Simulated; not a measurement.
## Zr2CO2 (MXene monolayer): G0W0 under other settings

A base run on Zr2CO2 (MXene monolayer), then changed inputs.

Program: an electronic-structure code. Level of theory: G0W0 on PBE, plane waves, PAW; PAW set soft_1. Results are calculated unless marked as measured.

### Step 1. Set-up

The cell holds 5 atoms: 1 C, 2 Zr and 2 O. Its edges and angles: a = 3.307 Å, b = 3.307 Å, c = 32.500 Å, α = 90.0°, β = 90.0°, γ = 120.0°. It derives from C1O2Zr2. Vacuum lies along c.

The structure was relaxed with PBE. The runs that relaxed it are not among those shown. The Coulomb interaction is cut off across the vacuum.

### Step 2. The base run: 9×9×1 mesh, 211 empty bands, screening to 45 eV, PAW set soft_1 files

Now the one-shot GW correction: screening in the RPA, then the self-energy of the levels asked for. This step takes PAW set soft_1 files.

input.yaml reads:

```yaml
crystal:
  lattice:
    - [3.3074556946, 0.0, 0.0]
    - [-1.6537278473, 2.8643406534, 0.0]
    - [0.0, 0.0, 32.5]
  atoms:
    - { symbol: C, position: [0.0, 0.0, 0.5] }
    - { symbol: Zr, position: [0.3333333333, 0.6666666667, 0.5430209187] }
    - { symbol: Zr, position: [0.6666666667, 0.3333333333, 0.4569790813] }
    - { symbol: O, position: [0.6666666667, 0.3333333333, 0.5712810253] }
    - { symbol: O, position: [0.3333333333, 0.6666666667, 0.4287189747] }
  periodic: [true, true, false]
kpoints:
  mp_grid: { grid: [9, 9, 1] }
hamiltonian:
  xc: pbe
  pseudopotentials: { kind: paw, paw: { folder: soft_1 } }
scf:
  occupations: { method: fixed }
gw:
  n_empty_bands: 211
  ecut_chi: 45.0
  qp_bands: [v2, c2]
  qp_kpoints: band_edges
  screening: { model: contour_deformation }
```

Started as:

```console
$ dft run input.yaml --threads 3 --pin off --max-ram 92160MiB --backend cuda --events-out ev --progress --plain --runs-dir out --devices 1 --max-vram 13GiB
```

Numbers of over 12 decimals in the logs are rounded to 6 here.

What it wrote:

```text
GPUs: using 1 of 1 available (devices: 1).
Engine: dft, x86_64-unknown-linux-gnu
Pseudopotentials: kind: paw
Pseudopotential: C, paw, valence charge 4, recommended cutoff 420 eV (normal), soft_1/C.paw
Pseudopotential: Zr, paw, valence charge 12, recommended cutoff 420 eV (normal), soft_1/Zr.paw
Pseudopotential: O, paw, valence charge 6, recommended cutoff 420 eV (normal), soft_1/O.paw
Functional definition: PBE
  parameter kappa = 0.804
  parameter beta = 0.066725
  exchange = pbe_x(kappa = kappa, mu = beta*pi^2/3)
  correlation = pbe_c(beta = beta)
device memory: the entry about to start is reckoned to put 1.7 GiB on a device that reports 41.4 GiB free (of which the cap on the GPU budget leaves the run 13.0 GiB)
GPU FFT provider: cuFFT
GPU libraries: cuBLAS 13.8.2, cuFFT 12.4.0, cuSOLVER 12.3.4
Crystal: 5 atoms, lattice volume = 307.895 Å³
Basis set: ecut = 420 eV, 6121 PW (Γ)
Bands: 25, of which v1, the nominal top of the filled ones, is band 20 counted from 1 (19 counted from 0)
Symmetry: 12 space group operations
Space group: P-3m1 (ITA 164), of the structure as read, at distance tolerance 6.8e-5 Å
k-points: 12 of 81
Non-local potential: C, projectors of the file, l = 0: 2, l = 1: 2, l = 2: 1
Non-local potential: Zr, projectors of the file, l = 0: 3, l = 1: 2, l = 2: 2, l = 3: 1
Non-local potential: O, projectors of the file, l = 0: 2, l = 1: 2, l = 2: 1
PAW form: soft (Blöchl's): semilocal exchange-correlation on the pseudo side does not see the compensation charge
PAW one-centre angular grid: C, 110 points (default); XC on 64 Gauss nodes
PAW one-centre angular grid: Zr, 590 points (default); XC on 64 Gauss nodes
PAW one-centre angular grid: O, 110 points (default); XC on 64 Gauss nodes
Initial density: superposition of atomic densities (neutral atoms: chi_scale 0, normalization atom)
Initial wavefunctions: pseudopotential atomic-orbital guess
GPU buffer pool allocated for 129600 grid points (all kernels)
GPU transforms: local potential and band sums: pruned to the plane-wave sphere, on 24×24×225
Functional: x = pbe(κ = 0.804, μ = 0.219515), c = pbe(β = 0.066725)
SCF iter   1: F=—  HF=-9766.284261 eV  |F-HF|=—  |Δ(HF+E_count)|=         —  Δρ=7.96e-2  dr2=2.53e1  ethr=3.10e-3  ⟨swp⟩=7.3  Hψ=1786  notcnv=0  defer=33
preconditioner: auto → Resta (q_TF=auto, 1.942 Å⁻¹)  ε∞=1.5  [insulator: Δε(μ)=3.139 eV  Ē_g=17.362 eV  n_scr=20 (ndim 8)  ℏωp=12.7 eV  f_vac=0.744  ε∞_Penn≈1.5  vacuum switching on, ρ_ref=2.2e-2 e/Å³]
SCF iter   2: F=—  HF=-9761.513684 eV  |F-HF|=—  |Δ(HF+E_count)|=    4.77e0  Δρ=5.69e-2  dr2=8.47e0  ethr=3.10e-3  ⟨swp⟩=5.6  Hψ=1117  notcnv=0  defer=32
SCF iter   3: F=—  HF=-9759.771369 eV  |F-HF|=—  |Δ(HF+E_count)|=    1.74e0  Δρ=1.26e-2  dr2=4.79e-1  ethr=3.10e-3  ⟨swp⟩=3.8  Hψ=855  notcnv=0  defer=27
[...]
E_band       = -882.969847
  E_kinetic    = 1055.591780
  E_local      = -95565.590744  (includes V_loc(G=0)·N_el)
  E_nonlocal   = 272.457671
  E_hartree    = 47122.360245
  E_xc         = -502.239749
  E_vxc        = -609.604913  (∫ρ·V_xc dr)
  E_paw        = -6351.155172  (= ΣΔE_a)
  E_vpaw       = -280.550287  (= ΣTr[D̂ρ^β])
  E_aug_tail   = 0.001500  (compensation charges beyond the density's cutoff)
  E_ewald      = 44208.868693
  E_smearing   = -0.000000  (= −TS)
  E_closure    = 0.000000  (closes the sum)
  Σ components = -9759.705775   (vs F -9759.705775, Δ=0.00e0)
--- Band table (eV; the first three rows and the last of 12) ---
  k-point 0: bands = [... 16 lower, -9.4662, -6.5058, -5.3269, -5.3269, -3.4959, -3.4959, -3.0643, -2.0937, ... 1 higher]
  k-point 1: bands = [... 16 lower, -9.2880, -6.3370, -6.1587, -5.7305, -3.5926, -2.9916, -2.8345, -2.0124, ... 1 higher]
  k-point 2: bands = [... 16 lower, -9.0461, -7.3838, -6.2988, -6.2389, -3.9681, -2.3840, -2.2692, -1.5287, ... 1 higher]
  k-point 11: bands = [... 16 lower, -8.9722, -7.5934, -7.5581, -7.5581, -3.2032, -2.2917, -2.2917, -1.4838, ... 1 higher]
--- G₀W₀: contour deformation, 7 samples at zero and on the imaginary axis and 3 off it, 81 q-points, 211 empty bands' worth ---
  eigenvalues of the whole cell's RPA ε∞ on this k-mesh (on a slab, of 1 + 4πα/V) = 1.1673, 3.3974, 3.3974; static W/v taken at q = 0 is 0.503543
  gw.qp_kpoints: band_edges: 9 of 12 stored k-points solved, in 1 pass; an edge of the gap read off the rows below is read off those points alone
    valence top: of the k-points left out ik 5 came nearest to being solved in a further pass, in band 20 (counted from 1, as in the quasiparticle table): it holds the edge there only if its correction is more favourable than any solved in that band by at least 0.826 eV; those differ by 0.251 eV
    conduction bottom: of the k-points left out ik 5 came nearest to being solved in a further pass, in band 21 (counted from 1, as in the quasiparticle table): it holds the edge there only if its correction is more favourable than any solved in that band by at least 0.655 eV; those differ by 0.164 eV
    ik  band        ε_KS         Σx   Σc(E_QP)       V_xc       Z   E_QP_lin       E_QP  E_QP is
     0    19     -5.3269   -18.5300     1.9090   -16.8017  0.7382    -5.1471    -5.1463  root
     0    20     -5.3269   -18.5300     1.9090   -16.8017  0.7382    -5.1471    -5.1463  root
     0    21     -3.4959   -11.0897    -4.4761   -16.6745  0.7456    -2.3335    -2.3872  root
     0    22     -3.4959   -11.0897    -4.4761   -16.6745  0.7456    -2.3335    -2.3872  root
     1    19     -6.1587   -18.2312     2.0685   -16.2163  0.7300    -6.1052    -6.1050  root
     1    20     -5.7305   -17.9304     1.6972   -16.3841  0.7364    -5.5801    -5.5795  root
     1    21     -3.5926   -11.1486    -4.2199   -16.4155  0.7448    -2.4985    -2.5456  root
     1    22     -2.9916   -11.5488    -4.4603   -17.1329  0.7345    -1.8042    -1.8678  root
[...]
10    19     -7.4281   -19.3899     2.9361   -16.4129  0.7036    -7.4692    -7.4690  root
    10    20     -7.0999   -19.9026     3.0268   -16.8057  0.7147    -7.1702    -7.1700  root
    10    21     -3.3952   -11.4726    -4.2405   -16.7913  0.7377    -2.2610    -2.3170  root
    10    22     -2.2970   -10.7786    -4.9662   -16.8686  0.7224    -1.1094    -1.1732  root
[key lines of the parts left out:]
SCF converged after 10 iterations
Free energy (F): -9759.705775 eV
Fermi energy:    -5.326940 eV
```

Wall time 46 s (1 × NVIDIA H100 80GB HBM3 (shared by 6 runs) with 3 threads of AMD EPYC 7R13 (Zen 3), shared host); peak memory 1.5 GiB.

Numbers from this step:

```yaml
bands_summed: 231
plane_waves_in_the_screening_matrix: 197
q_points_in_the_mesh: 81
g0w0_gap_on_the_mesh: 1.751 eV
k_of_the_valence_top: 0, 0, 0
k_of_the_conduction_bottom: 0, 0.4444, 0
starting_gap_on_the_mesh: 0.9867 eV
z_at_the_valence_top: 0.7382
z_at_the_conduction_bottom: 0.7461
least_direct_g0w0_gap_on_the_computed_points: 2.759 eV
```

The gap on the mesh goes from 0.99 eV to 1.75 eV, a correction of +0.76 eV. Between the two edge states, bare exchange in place of the xc potential would open the gap by 5.93 eV, and correlation takes back 5.16 eV.

### Step 3. Variant: frequency model

input.yaml: that of step 2 with these lines changed.

```diff
@@ -24,2 +24,2 @@
   qp_kpoints: band_edges
-  screening: { model: contour_deformation }
+  screening: { model: godby_needs }
```

What it wrote:

```text
GPUs: using 1 of 1 available (devices: 1).
[...]
GPU FFT provider: cuFFT
GPU libraries: cuBLAS 13.8.2, cuFFT 12.4.0, cuSOLVER 12.3.4
Crystal: 5 atoms, lattice volume = 307.895 Å³
Basis set: ecut = 420 eV, 6121 PW (Γ)
Bands: 25, of which v1, the nominal top of the filled ones, is band 20 counted from 1 (19 counted from 0)
Symmetry: 12 space group operations
[...]
k-points: 12 of 81
[...]
GPU buffer pool allocated for 129600 grid points (all kernels)
[...]
SCF iter   1: F=—  HF=-9766.284261 eV  |F-HF|=—  |Δ(HF+E_count)|=         —  Δρ=7.96e-2  dr2=2.53e1  ethr=3.10e-3  ⟨swp⟩=7.3  Hψ=1786  notcnv=0  defer=33
[...]
SCF iter  10: F=-9759.705775 eV  HF=-9759.705775 eV  |F-HF|=1.30e-8  |Δ(HF+E_count)|=   1.59e-7  Δρ=4.16e-6  dr2=3.01e-8  ethr=2.50e-10  ⟨swp⟩=15.8  Hψ=2315  notcnv=0
SCF 1 converged in 10 iterations: F = -9759.705775 eV  dr2 = 3.01e-8
[...]
NSCF: frozen V_eff on 12 k-points, pencils in batches of 32, up to order 100
[...]
NSCF: frozen V_eff on 12 k-points
G₀W₀ screening: q 1/12
[... further progress lines ...]
[...]
SCF converged after 10 iterations
Free energy (F): -9759.705775 eV
[...]
Internal energy: -9759.705775 eV  (E = F + TS)
E sigma→0 (E₀):  -9759.705775 eV
Fermi energy:    -5.326940 eV
[...]
--- Band table (eV; the first three rows and the last of 12) ---
  k-point 0: bands = [... 16 lower, -9.4662, -6.5058, -5.3269, -5.3269, -3.4959, -3.4959, -3.0643, -2.0937, ... 1 higher]
  k-point 1: bands = [... 16 lower, -9.2880, -6.3370, -6.1587, -5.7305, -3.5926, -2.9916, -2.8345, -2.0124, ... 1 higher]
  k-point 2: bands = [... 16 lower, -9.0461, -7.3838, -6.2988, -6.2389, -3.9681, -2.3840, -2.2692, -1.5287, ... 1 higher]
  k-point 11: bands = [... 16 lower, -8.9722, -7.5934, -7.5581, -7.5581, -3.2032, -2.2917, -2.2917, -1.4838, ... 1 higher]
--- G₀W₀: ω_p = 30.9710 eV, 81 q-points, 211 empty bands' worth ---
[...]
GN-PPA: 972582/3618079 pairs with Re ω̃² < 0 across q-mesh
[...]
0    19     -5.3269   -18.5300     1.9209   -16.8017  0.7873    -5.1346    -5.1343  root
     0    20     -5.3269   -18.5300     1.9209   -16.8017  0.7873    -5.1346    -5.1343  root
     0    21     -3.4959   -11.0897    -4.3920   -16.6745  0.8070    -2.2934    -2.3031  root
     0    22     -3.4959   -11.0897    -4.3920   -16.6745  0.8070    -2.2934    -2.3031  root
     1    19     -6.1587   -18.2312     2.0497   -16.2163  0.7871    -6.1239    -6.1238  root
     1    20     -5.7305   -17.9304     1.6905   -16.3841  0.7890    -5.5863    -5.5861  root
     1    21     -3.5926   -11.1486    -4.1441   -16.4155  0.8053    -2.4611    -2.4698  root
     1    22     -2.9916   -11.5488    -4.3295   -17.1329  0.8020    -1.7260    -1.7370  root
[...]
10    19     -7.4281   -19.3899     2.8812   -16.4129  0.7788    -7.5240    -7.5240  root
    10    20     -7.0999   -19.9026     2.9901   -16.8057  0.7807    -7.2067    -7.2067  root
    10    21     -3.3952   -11.4726    -4.1337   -16.7913  0.8012    -2.2005    -2.2102  root
    10    22     -2.2970   -10.7786    -4.7994   -16.8686  0.8018    -0.9942    -1.0065  root
```

The job ended after 47 s (1 × NVIDIA H100 80GB HBM3 (shared by 6 runs) with 3 threads; peak memory 1.7 GiB).

The G0W0 gap on the mesh is 1.797 eV.

Against the base:

```
        setting                 base       variant
frequency model  contour deformation  plasmon pole
```

```
                                    quantity  variant   base
                    starting gap on the mesh    0.987  0.987
                        G0W0 gap on the mesh    1.797  1.751
least direct G0W0 gap on the computed points    2.831  2.759
                        Z at the valence top    0.787  0.738
                  Z at the conduction bottom    0.801  0.746
```

### Step 4. Summary of results

| Item | Value |
| --- | --- |
| base | 1.75 eV, 46 s |
| frequency model | 1.80 eV, 47 s |

**Reading.** Frequency model: the gap moves by +0.05 eV. All runs here use a coarse mesh and modest cutoffs; they test settings and are not final values. The mesh in the plane is coarse for a sheet; gap and any exciton binding can still move on denser ones. The many-body steps are scalar-relativistic: spin-orbit coupling is not in them.

[Paths, hosts, dates, memory and timing lines, banners, echoed tables and standing remarks are left out of the program output.]

[Logs are printed without paths, hosts, clocks, repeated set-up lines and the standing remarks that a program may print on its own settings, such as how far it seeks lower states.]

[Runs of the session that timed out or met a known fault of the program may be left out.]

[Cells called generated may have been cut or substituted from an entry of the Crystallography Open Database or the Materials Project.]

[Hosts, paths, dates, database ids (printed as entryN), source tags and the programs' standing remarks are cut or masked in the printed files.]
